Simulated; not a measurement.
# How fast states decay through RbSBrO2, part 3 of 3

Wanted: the relaxed cell of RbSBrO2, its band edges and its decay constants. It is built by putting Br for F in the RbSO2F structure of space group P2_1/m, with the volume rescaled by atomic radii. The parent structure comes from the Materials Project.

r2SCAN DFT, plane waves, PAW files (the session's first sound run).

So far, gap on the k-mesh (eV): step 3 (the bulk crystal and its band edges) 2.10; step 4 (complex bands, plane (001), k-mesh 4×4×4) 2.09.

The structure was built from a prototype and need not be the compound's stable phase.

## 7. Band edges at another level, cutoff 420 eV

This step: PBEsol DFT, plane waves, PAW files.

The edges again with PBEsol, at the same atoms. Against that run the cutoff is 420 eV against 500.

The input, input.yaml:

```yaml
crystal:
  lattice:
    - [5.3020050057, 0.0, 0.748876378]
    - [0.0, 6.1379174549, 0.0]
    - [-1.3738868176, 0.0, 7.4309467997]
  atoms:
    - { symbol: Rb, position: [0.7454843965, 0.75, 0.7184734405] }
    - { symbol: Rb, position: [0.2545156035, 0.25, 0.2815265595] }
    - { symbol: S, position: [0.7397113716, 0.75, 0.236130294] }
    - { symbol: S, position: [0.2602886284, 0.25, 0.763869706] }
    - { symbol: O, position: [0.7405998621, 0.5518420671, 0.3440364057] }
    - { symbol: O, position: [0.2594001379, 0.0518420671, 0.6559635943] }
    - { symbol: O, position: [0.2594001379, 0.4481579329, 0.6559635943] }
    - { symbol: O, position: [0.7405998621, 0.9481579329, 0.3440364057] }
    - { symbol: Br, position: [0.7434352354, 0.25, 0.9150460716] }
    - { symbol: Br, position: [0.2565647646, 0.75, 0.0849539284] }
kpoints:
  mp_grid: { grid: [6, 4, 4] }
  band_path: { path: [VBM, CBM], npoints: 30 }
scf:
  occupations: { method: fixed }
hamiltonian:
  xc: pbesol
output:
  eigenvalues: true
```

Command:

```sh
$ dft run input.yaml --threads 2 --pin off --max-ram 4096MiB --backend cpu --events-out ev --progress --plain --runs-dir out
```

Numbers of over 12 decimals in the logs are rounded to 6 here.

The program printed:

```text
[...]
Crystal: 10 atoms, lattice volume = 248.142 Å³
Basis set: ecut = 420 eV, 4853 PW (Γ)
Bands: 44, of which v1, the nominal top of the filled ones, is band 34 counted from 1 (33 counted from 0)
Symmetry: 4 space group operations
[...]
k-points: 42 of 96
[...]
SCF iter   1: F=—  HF=-15923.869517 eV  |F-HF|=—  |Δ(HF+E_count)|=         —  Δρ=8.45e-3  dr2=1.82e-1  ethr=1.77e-3  ⟨swp⟩=4.2  Hψ=7496  notcnv=0  defer=336
[...]
SCF iter   7: F=-15923.834453 eV  HF=-15923.834453 eV  |F-HF|=8.58e-8  |Δ(HF+E_count)|=   7.17e-7  Δρ=4.18e-6  dr2=6.44e-8  ethr=1.47e-10  ⟨swp⟩=15.8  Hψ=10329  notcnv=0
SCF 1 converged in 7 iterations: F = -15923.834453 eV  dr2 = 6.44e-8
[...]
SCF converged after 7 iterations
Free energy (F): -15923.834453 eV
[...]
Internal energy: -15923.834453 eV  (E = F + TS)
E sigma→0 (E₀):  -15923.834453 eV
Fermi energy:    2.339064 eV
[...]
--- Band table (eV; the first three rows and the last of 42) ---
  k-point 0: bands = [... 30 lower, 1.0030, 1.0649, 1.1479, 1.5933, 5.1194, 5.3712, 7.0495, 8.3682, ... 6 higher]
  k-point 1: bands = [... 30 lower, 0.9688, 1.0629, 1.1934, 1.5965, 5.1424, 5.3222, 7.1723, 8.2549, ... 6 higher]
  k-point 2: bands = [... 30 lower, 0.9348, 1.0739, 1.2251, 1.5988, 5.1974, 5.2414, 7.3881, 7.9954, ... 6 higher]
  k-point 41: bands = [... 30 lower, 1.3157, 1.3157, 2.3269, 2.3269, 4.3030, 4.3030, 7.7737, 7.7737, ... 6 higher]
```

Elapsed: 66 s, on 2 threads of Arm Neoverse V2, shared host; peak memory 0.68 GiB; 2.2 min of CPU time.

Numbers from this step:

```yaml
free_energy: -15923.8345 eV
fermi_energy: 2.339 eV
gap_on_the_k_mesh: 1.855 eV
gap_on_path: 1.850 eV, by band count; negative where bands overlap
direct_gap_on_path: 1.867 eV
edge_places_on_path: 0, 0.2475 1/A along the path
```

Electronic bands along the path, in eV, zero at the Fermi level (highest filled level under fixed occupations); v1 is the highest filled band, c1 the lowest empty one:

| point | v4 | v3 | v2 | v1 | c1 | c2 | c3 | c4 |
| --- | --- | --- | --- | --- | --- | --- | --- | --- |
| VBM | -1.08 | -1.06 | -0.08 | 0.01 | 1.90 | 1.96 | 5.32 | 5.35 |
| halfway | -1.09 | -1.06 | -0.07 | 0.00 | 1.87 | 1.94 | 5.27 | 5.30 |
| CBM | -1.08 | -1.05 | -0.06 | -0.01 | 1.86 | 1.93 | 5.26 | 5.28 |

The searched edges give 1.85 eV, against 1.86 eV on the mesh.

## 8. Complex bands at another level, cutoff 420 eV

This step: PBEsol DFT, plane waves, PAW files; complex bands by layer matching along the plane's normal.

The complex bands at that level, over its own gap, at (0, 0) and (-0.5, 0).

input.yaml, as its differences from that of step 7:

```diff
@@ -2,5 +2,5 @@
   lattice:
-    - [5.3020050057, 0.0, 0.748876378]
-    - [0.0, 6.1379174549, 0.0]
-    - [-1.3738868176, 0.0, 7.4309467997]
+    - [5.354630978, 0.0, 0.0]
+    - [0.0, 6.137917455, 0.0]
+    - [-0.321122831, 0.0, 7.550060626]
   atoms:
@@ -17,4 +17,3 @@
 kpoints:
-  mp_grid: { grid: [6, 4, 4] }
-  band_path: { path: [VBM, CBM], npoints: 30 }
+  mp_grid: { grid: [4, 4, 4] }
 scf:
@@ -25 +24,6 @@
   eigenvalues: true
+  transmission:
+    leads: [[0, 0]]
+    kpoints: [[0.0, 0.0], [-0.5, 0.0]]
+    e_range: [-1.0, 2.85]
+    de: 0.1
```

The program printed:

```text
[...]
Crystal: 10 atoms, lattice volume = 248.142 Å³
Basis set: ecut = 420 eV, 4853 PW (Γ)
Bands: 44, of which v1, the nominal top of the filled ones, is band 34 counted from 1 (33 counted from 0)
Symmetry: 4 space group operations
[...]
k-points: 30 of 64
[...]
SCF iter   1: F=—  HF=-15923.864204 eV  |F-HF|=—  |Δ(HF+E_count)|=         —  Δρ=8.53e-3  dr2=1.87e-1  ethr=1.77e-3  ⟨swp⟩=4.2  Hψ=5355  notcnv=0  defer=240
[...]
SCF iter   7: F=-15923.827823 eV  HF=-15923.827823 eV  |F-HF|=8.07e-8  |Δ(HF+E_count)|=   7.96e-7  Δρ=3.87e-6  dr2=5.48e-8  ethr=1.47e-10  ⟨swp⟩=15.5  Hψ=7287  notcnv=0
SCF 1 converged in 7 iterations: F = -15923.827823 eV  dr2 = 5.48e-8
[...]
transmission: 16 of 32 steps passed
transmission: 32 of 32 steps passed
SCF converged after 7 iterations
Free energy (F): -15923.827823 eV
[...]
Internal energy: -15923.827823 eV  (E = F + TS)
E sigma→0 (E₀):  -15923.827823 eV
Fermi energy:    2.342630 eV
[...]
--- Band table (eV; the first three rows and the last of 30) ---
  k-point 0: bands = [... 30 lower, 1.0058, 1.0678, 1.1509, 1.5981, 5.1184, 5.3705, 7.0485, 8.3673, ... 6 higher]
  k-point 1: bands = [... 30 lower, 0.9717, 1.0657, 1.1962, 1.6012, 5.1415, 5.3215, 7.1714, 8.2542, ... 6 higher]
  k-point 2: bands = [... 30 lower, 0.9377, 1.0765, 1.2277, 1.6036, 5.1970, 5.2403, 7.3872, 7.9949, ... 6 higher]
  k-point 29: bands = [... 30 lower, 1.3185, 1.3185, 2.3304, 2.3304, 4.3010, 4.3010, 7.7733, 7.7733, ... 6 higher]
--- Transmission ---
  basis      : 285 plane waves across, 16 finite elements along
  points     : 2, as listed
[...]
channels       : 0.000000e0 a spin
[...]
slowest decay  : 0.6156 /Å at (0.0000, 0.0000)
```

It took 69 s on 2 threads; peak memory 1.2 GiB.

This step gave:

```
free energy                                               : -15923.8278 eV
Fermi energy                                              : 2.343 eV
gap on the k-mesh                                         : 1.850 eV
level to which the leads are filled                       : 0.9249 eV from the Fermi level
decay constant at the filling level, zone centre          : 0.6156 Å⁻¹
decay constant at the filling level, slowest listed point : 0.6156 Å⁻¹
```

K parallel (0, 0); values up to 1.5 1/Å, a degenerate pair printed once or twice; energies at which all values exceed this have no row. Table of Im kz of the slowest decaying states by energy, zero at the highest filled level on the SCF mesh:

| energy (eV) | decay 1 (Å⁻¹) | decay 2 (Å⁻¹) | decay 3 (Å⁻¹) | decay 4 (Å⁻¹) |
| --- | --- | --- | --- | --- |
| -1.00 | 0.328 | 0.386 | 0.615 | 0.634 |
| -0.80 | 0.360 | 0.419 | 0.528 | 0.636 |
| -0.70 | 0.439 | 0.448 | 0.641 | 0.703 |
| -0.50 | 0.491 | 0.584 | 0.651 | 0.719 |
| -0.40 | 0.508 | 0.620 | 0.655 | 0.725 |
| -0.20 | 0.535 | 0.661 | 0.674 | 0.734 |
| -0.10 | 0.547 | 0.663 | 0.696 | 0.737 |
| 0.00 | 0.557 | 0.664 | 0.716 | 0.740 |
| 0.10 | 0.567 | 0.665 | 0.734 | 0.742 |
| 0.20 | 0.575 | 0.665 | 0.744 | 0.751 |
| 0.40 | 0.590 | 0.664 | 0.745 | 0.782 |
| 0.50 | 0.596 | 0.663 | 0.746 | 0.797 |
| 0.70 | 0.608 | 0.660 | 0.744 | 0.797 |
| 0.80 | 0.612 | 0.658 | 0.743 | 0.788 |
| 1.00 | 0.618 | 0.655 | 0.739 | 0.785 |
| 1.10 | 0.618 | 0.655 | 0.735 | 0.785 |
| 1.30 | 0.617 | 0.656 | 0.727 | 0.788 |
| 1.40 | 0.615 | 0.656 | 0.722 | 0.790 |
| 1.60 | 0.611 | 0.656 | 0.710 | 0.793 |
| 1.70 | 0.609 | 0.656 | 0.702 | 0.795 |
| 1.90 | 0.603 | 0.655 | 0.682 | 0.800 |
| 2.00 | 0.600 | 0.656 | 0.668 | 0.802 |
| 2.20 | 0.594 | 0.632 | 0.657 | 0.805 |
| 2.30 | 0.593 | 0.615 | 0.651 | 0.803 |
| 2.50 | 0.548 | 0.601 | 0.642 | 0.784 |
| 2.60 | 0.514 | 0.589 | 0.640 | 0.775 |
| 2.80 | 0.545 | 0.634 | 0.659 | 0.756 |

K parallel (-0.5, 0); values up to 1.5 1/Å, a degenerate pair printed once or twice; energies at which all values exceed this have no row. The Im kz of the slowest decaying states by energy, zero at the highest filled level on the SCF mesh:

| energy (eV) | decay 1 (Å⁻¹) | decay 2 (Å⁻¹) | decay 3 (Å⁻¹) | decay 4 (Å⁻¹) |
| --- | --- | --- | --- | --- |
| -1.00 | 0.254 | 0.281 | 0.524 | 0.682 |
| -0.80 | 0.437 | 0.505 | 0.514 | 0.754 |
| -0.60 | 0.474 | 0.514 | 0.515 | 0.785 |
| -0.40 | 0.430 | 0.493 | 0.568 | 0.804 |
| -0.20 | 0.324 | 0.427 | 0.607 | 0.808 |
| 0.00 | 0.168 | 0.317 | 0.639 | 0.782 |
| 0.10 | 0.383 | 0.459 | 0.652 | 0.767 |
| 0.30 | 0.522 | 0.573 | 0.677 | 0.747 |
| 0.50 | 0.610 | 0.697 | 0.738 | 0.851 |
| 0.70 | 0.646 | 0.712 | 0.716 | 0.754 |
| 0.90 | 0.628 | 0.666 | 0.686 | 0.732 |
| 1.10 | 0.608 | 0.638 | 0.683 | 0.747 |
| 1.30 | 0.576 | 0.612 | 0.663 | 0.760 |
| 1.50 | 0.524 | 0.581 | 0.629 | 0.763 |
| 1.70 | 0.422 | 0.540 | 0.577 | 0.757 |
| 1.80 | 0.292 | 0.509 | 0.535 | 0.749 |
| 2.00 | 0.441 | 0.558 | 0.802 | 0.825 |
| 2.20 | 0.527 | 0.576 | 0.813 | 0.840 |
| 2.40 | 0.553 | 0.581 | 0.824 | 0.849 |
| 2.60 | 0.563 | 0.579 | 0.836 | 0.855 |
| 2.80 | 0.566 | 0.572 | 0.848 | 0.858 |

At +0.90 eV, the grid energy nearest the filling level (the middle of the gap on the SCF mesh), the slowest state at the listed wavevectors decays with κ = 0.616 Å⁻¹, its amplitude falling by e over 1.6 Å; the first such run, plane (001), gave 0.640 Å⁻¹.

## 9. A check of the settings

This step: r2SCAN DFT, plane waves, PAW files; complex bands by layer matching along the plane's normal; changed: output.transmission.e_range = [-5, 2], output.transmission.de = 0.05.

This run repeats an earlier one, its twin (the complex run, plane (001)), with two settings changed (output.transmission.e_range, output.transmission.de; files written aside). It is meant to test what the energy window and step decide. Where the input is shown as a difference, that is against the step before, not the twin.

input.yaml, as its differences from that of step 8:

```diff
@@ -21,3 +21,3 @@
 hamiltonian:
-  xc: pbesol
+  xc: r2scan
 output:
@@ -27,3 +27,3 @@
     kpoints: [[0.0, 0.0], [-0.5, 0.0]]
-    e_range: [-1.0, 2.85]
-    de: 0.1
+    e_range: [-5, 2]
+    de: 0.05
```

The program printed:

```text
[...]
Crystal: 10 atoms, lattice volume = 248.142 Å³
Basis set: ecut = 500 eV, 6303 PW (Γ), exchange–correlation on 160×180×240 points (64 copies of the dense FFT grid, shifted against one another)
Bands: 44, of which v1, the nominal top of the filled ones, is band 34 counted from 1 (33 counted from 0)
Symmetry: 4 space group operations
[...]
k-points: 30 of 64
[...]
SCF iter   1: F=—  HF=-16231.836712 eV  |F-HF|=—  |Δ(HF+E_count)|=         —  Δρ=6.50e-3  dr2=1.36e-1  dr2_τ=5.64e-1  ethr=1.77e-3  ⟨swp⟩=4.1  Hψ=5358  notcnv=0  defer=240
[...]
SCF iter   8: F=-16231.898498 eV  HF=-16231.898498 eV  |F-HF|=8.31e-9  |Δ(HF+E_count)|=   2.12e-7  Δρ=9.88e-7  dr2=4.36e-9  dr2_τ=1.47e-10  ethr=1.47e-10  ⟨swp⟩=15.2  Hψ=6346  notcnv=0
SCF 1 converged in 8 iterations: F = -16231.898498 eV  dr2 = 4.36e-9
[...]
transmission: 15 of 30 steps passed
transmission: 30 of 30 steps passed
SCF converged after 8 iterations
Free energy (F): -16231.898498 eV
[...]
Internal energy: -16231.898498 eV  (E = F + TS)
E sigma→0 (E₀):  -16231.898498 eV
Fermi energy:    2.090274 eV
[...]
--- Band table (eV; the first three rows and the last of 30) ---
  k-point 0: bands = [... 30 lower, 0.6794, 0.7698, 0.8602, 1.2926, 5.1313, 5.3822, 7.3594, 8.7675, ... 6 higher]
  k-point 1: bands = [... 30 lower, 0.6486, 0.7668, 0.9010, 1.2952, 5.1544, 5.3341, 7.4789, 8.6472, ... 6 higher]
  k-point 2: bands = [... 30 lower, 0.6178, 0.7741, 0.9303, 1.2973, 5.2082, 5.2554, 7.6733, 8.4168, ... 6 higher]
  k-point 29: bands = [... 30 lower, 1.0002, 1.0002, 2.0770, 2.0770, 4.2894, 4.2894, 8.1005, 8.1005, ... 6 higher]
--- Transmission ---
  basis      : 341 plane waves across, 15 finite elements along
  points     : 2, as listed
[...]
channels       : 0.000000e0 a spin
[...]
slowest decay  : 0.6402 /Å at (0.0000, 0.0000)
```

Elapsed: 4.9 min, on 2 threads; peak memory 2.1 GiB.

This step gave:

```
free energy                                               : -16231.8985 eV
Fermi energy                                              : 2.090 eV
gap on the k-mesh                                         : 2.091 eV
level to which the leads are filled                       : 1.045 eV from the Fermi level
decay constant at the filling level, zone centre          : 0.6402 Å⁻¹
decay constant at the filling level, slowest listed point : 0.6402 Å⁻¹
```

K parallel (0, 0); values up to 1.5 1/Å, a degenerate pair printed once or twice; energies at which all values exceed this have no row. The Im kz of the slowest decaying states by energy, zero at the highest filled level on the SCF mesh:

| energy (eV) | decay 1 (Å⁻¹) | decay 2 (Å⁻¹) | decay 3 (Å⁻¹) | decay 4 (Å⁻¹) |
| --- | --- | --- | --- | --- |
| -5.0000 | 0.545 | 0.615 | 0.744 | 0.882 |
| -4.7500 | 0.560 | 0.628 | 0.745 | 0.872 |
| -4.5000 | 0.568 | 0.636 | 0.740 | 0.859 |
| -4.2500 | 0.572 | 0.641 | 0.731 | 0.843 |
| -4.0000 | 0.570 | 0.643 | 0.716 | 0.825 |
| -3.7500 | 0.565 | 0.641 | 0.696 | 0.804 |
| -3.5000 | 0.556 | 0.632 | 0.672 | 0.731 |
| -3.2500 | 0.0992 | 0.543 | 0.608 | 0.648 |
| -3.0000 | 0.451 | 0.525 | 0.554 | 0.625 |
| -2.7500 | 0.398 | 0.468 | 0.495 | 0.587 |
| -2.5000 | 0.142 | 0.266 | 0.464 | 0.520 |
| -2.2500 | 0.213 | 0.402 | 0.468 | 0.654 |
| -2.0000 | 0.239 | 0.406 | 0.478 | 0.577 |
| -1.7500 | 0.0925 | 0.392 | 0.458 | 0.586 |
| -1.5000 | 0.165 | 0.370 | 0.615 | 0.668 |
| -1.2500 | 0.106 | 0.273 | 0.329 | 0.582 |
| -1.0000 | 0.370 | 0.413 | 0.619 | 0.648 |
| -0.7500 | 0.462 | 0.462 | 0.653 | 0.713 |
| -0.5000 | 0.514 | 0.620 | 0.665 | 0.734 |
| -0.2500 | 0.551 | 0.674 | 0.689 | 0.746 |
| 0.0000 | 0.579 | 0.679 | 0.739 | 0.754 |
| 0.2500 | 0.600 | 0.681 | 0.759 | 0.780 |
| 0.5000 | 0.618 | 0.679 | 0.761 | 0.815 |
| 0.7500 | 0.632 | 0.676 | 0.761 | 0.811 |
| 1.0000 | 0.640 | 0.674 | 0.757 | 0.805 |
| 1.2500 | 0.640 | 0.676 | 0.751 | 0.808 |
| 1.5000 | 0.638 | 0.677 | 0.740 | 0.812 |
| 1.7500 | 0.634 | 0.677 | 0.726 | 0.817 |
| 2.0000 | 0.628 | 0.677 | 0.705 | 0.823 |

K parallel (-0.5, 0); values up to 1.5 1/Å, a degenerate pair printed once or twice; energies at which all values exceed this have no row. The Im kz of the slowest decaying states by energy, zero at the highest filled level on the SCF mesh:

| energy (eV) | decay 1 (Å⁻¹) | decay 2 (Å⁻¹) | decay 3 (Å⁻¹) | decay 4 (Å⁻¹) |
| --- | --- | --- | --- | --- |
| -5.0000 | 0.510 | 0.513 | 0.771 | 0.853 |
| -4.7500 | 0.511 | 0.516 | 0.796 | 0.883 |
| -4.5000 | 0.507 | 0.513 | 0.816 | 0.913 |
| -4.2500 | 0.497 | 0.505 | 0.832 | 0.945 |
| -4.0000 | 0.481 | 0.490 | 0.846 | 0.923 |
| -3.7500 | 0.456 | 0.468 | 0.851 | 0.856 |
| -3.5000 | 0.419 | 0.436 | 0.779 | 0.797 |
| -3.2500 | 0.362 | 0.385 | 0.697 | 0.874 |
| -3.0000 | 0.247 | 0.289 | 0.700 | 0.881 |
| -2.7500 | 0.0258 | 0.531 | 0.563 | 0.889 |
| -2.5000 | 0.141 | 0.322 | 0.339 | 0.901 |
| -2.2500 | 0.403 | 0.416 | 0.916 | 0.922 |
| -2.0000 | 0.449 | 0.476 | 0.888 | 0.902 |
| -1.7500 | 0.477 | 0.479 | 0.852 | 0.877 |
| -1.5000 | 0.437 | 0.495 | 0.799 | 0.842 |
| -1.2500 | 0.296 | 0.432 | 0.472 | 0.679 |
| -1.0000 | 0.352 | 0.544 | 0.724 | 0.742 |
| -0.7500 | 0.498 | 0.514 | 0.543 | 0.786 |
| -0.5000 | 0.474 | 0.530 | 0.573 | 0.821 |
| -0.2500 | 0.385 | 0.474 | 0.624 | 0.847 |
| 0.0000 | 0.160 | 0.337 | 0.663 | 0.808 |
| 0.2500 | 0.503 | 0.576 | 0.694 | 0.772 |
| 0.5000 | 0.627 | 0.720 | 0.758 | 0.868 |
| 0.7500 | 0.665 | 0.685 | 0.721 | 0.742 |
| 1.0000 | 0.655 | 0.684 | 0.722 | 0.761 |
| 1.2500 | 0.633 | 0.659 | 0.713 | 0.778 |
| 1.5000 | 0.595 | 0.632 | 0.686 | 0.793 |
| 1.7500 | 0.529 | 0.599 | 0.642 | 0.782 |
| 2.0000 | 0.365 | 0.548 | 0.568 | 0.779 |

The least decay constant is 0.640 Å⁻¹ against 0.640 Å⁻¹ in the twin: no change within 1 %, at 2.5 times the CPU time.

## 10. Results

```json
{
 "band gap": "2.09 eV",
 "least decay constant at mid-gap, normal to (001)": "0.640 Å⁻¹",
 "least decay constant at mid-gap, normal to (010)": "0.513 Å⁻¹",
 "least decay constant on a mesh, normal to (001)": "0.626 Å⁻¹",
 "least decay constant, PBEsol": "0.616 Å⁻¹"
}
```

In words: With r2SCAN, the slowest decay at the wavevectors tried is κ = 0.513 Å⁻¹, normal to (010). Through such a film the transmission near mid-gap falls as exp(−2κd), a factor of ten every 2.2 Å. The decay depends on direction: 1.2 times faster normal to (001). A free electron under a barrier of half the gap would need a mass of 0.96 mₑ to decay at this rate. With PBEsol the gap goes from 2.09 to 1.85 eV and the decay constant, over the first 2 listed wavevectors, from 0.640 to 0.616 Å⁻¹. The compound is made up by substitution; its stability against other phases and against distortions of the cell's symmetry was not tested. r2SCAN still narrows gaps, if less than LDA and GGA do, so real decay constants are likely larger.

[Logs are printed without paths, hosts, clocks, repeated set-up lines and the standing remarks that a program may print on its own settings, such as how far it seeks lower states.]

[Hosts, paths, dates, database ids (printed as entryN), source tags and the programs' standing remarks are cut or masked in the printed files.]

[New means built here by substitution; the compound itself may be known and measured.]
